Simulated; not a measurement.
# BN (F-43m):Ca_B-H (0), local modes and isotope shifts, part 2 of 2

Aim: the vibrational modes that Ca_B-H brings to BN (F-43m) at charge 0. Model: a cell of 216 host atoms with 1 Ca put on a site of the host and 1 H added, relaxed beforehand.

Plane-wave PAW DFT, LDA; finite-displacement force constants among the atoms nearest to a defect, the others at rest.

So far: Set-up; Vibrational modes, charge 0.

## Step 2: Vibrational modes, charge 0 (continued)

Frequencies (cm⁻¹): 761, 761, 768, 796, 796, 813, 813, 831, 844, 981, 981, 1100, 1313, 1313, 3671.

The highest modes, neighbours within 0.3 cm⁻¹ together, with the atoms that hold the largest share of the mass-weighted motion:

| mode (cm⁻¹) | modes | mostly on | share |
| --- | --- | --- | --- |
| 3671 | 1 | H217 | 0.94 |
| 1313 | 2 | H217 | 0.96 |
| 1100 | 1 | 4 N atoms | 0.98 |
| 981 | 2 | 4 N atoms | 0.97 |
| 844 | 1 | 4 N atoms | 0.99 |
| 831 | 1 | 4 N atoms | 0.97 |
| 813 | 2 | 3 N atoms | 0.99 |
| 796 | 2 | 4 N atoms | 1.00 |

Displacements in the mode at 3671 cm⁻¹, the longest set to 1:

| atom | x | y | z |
| --- | --- | --- | --- |
| H217 | -0.58 | -0.58 | 0.58 |
| N109 | 0.04 | 0.04 | -0.04 |

The same force constants with one atom's mass changed (harmonic; one of equivalent atoms and modes; a selection: the three modes with most weight on each atom were tried, and rows pass where the shift fits the atom's share). 0.113 u is the muon, whose zero-point motion makes the harmonic value poor.

| atom | mass (u) | new mass (u) | mode (cm⁻¹) | with the new mass (cm⁻¹) | old over new |
| --- | --- | --- | --- | --- | --- |
| H217 | 1.008 | 0.113 | 3671 | 10675 | 0.344 |
| H217 | 1.008 | 2.014 | 3671 | 2675 | 1.372 |
| H217 | 1.008 | 3.016 | 3671 | 2256 | 1.627 |
| N109 | 14.007 | 15.000 | 831 | 813 | 1.021 |
| N39 | 14.007 | 15.000 | 813 | 801 | 1.015 |
| N39 | 14.007 | 15.000 | 796 | 787 | 1.011 |
| N109 | 14.007 | 15.000 | 761 | 742 | 1.026 |

## Step 3: Summary of results

* atoms displaced: 5
* highest modes: 3671, 1313 (2 modes), 1100, 981 (2 modes) cm⁻¹
* highest mode lies on: H217, share 0.94

What this shows: The highest mode among the displaced atoms lies at 3671 cm⁻¹, with a share of 0.94 on H217. More than 3 % above the host's highest zone-centre mode (1303 cm⁻¹, from a linear-response run of the host's unit cell, which may be at another functional or a lower cutoff, so it is good to some per cent) lie 3671 cm⁻¹ (H217). A mode above the host's spectrum can't spread into the crystal, and holding atoms can only lower the highest mode, so that one is local unless the host has higher modes off the zone centre. In the relaxed cell the nearest neighbours of H217 are N109 at 0.99 Å, N39 at 1.66 Å and N86 at 1.66 Å. Deuterium moves the 3671 cm⁻¹ mode to 2675 cm⁻¹, a ratio of 1.372 against √2 = 1.414 for a hydrogen on a fixed wall. These values are harmonic: anharmonicity lowers a free stretch of hydrogen by some per cent, and for hydrogen in a short hydrogen bond or a bridge it is much larger. Limits: harmonic modes at zero temperature, the far atoms held, one cell of 217 atoms sampled at the zone centre, and LDA's own bond lengths, which move frequencies by a few per cent.

Run time: 88 s on 8 threads of Arm Neoverse V2, shared host (phonons of some atoms, from a saved state, LDA, CaB107HN108, 217 atoms, k-mesh 1×1×1, cutoff 420 eV). The earlier runs whose files it reads are not counted.

[Hosts, paths, dates, database ids (printed as entryN), source tags and the programs' standing remarks are cut or masked in the printed files.]

[For some hosts the program warned that the k-mesh of the response run may be too coarse for force constants and the static dielectric constant; such warnings are not shown here.]
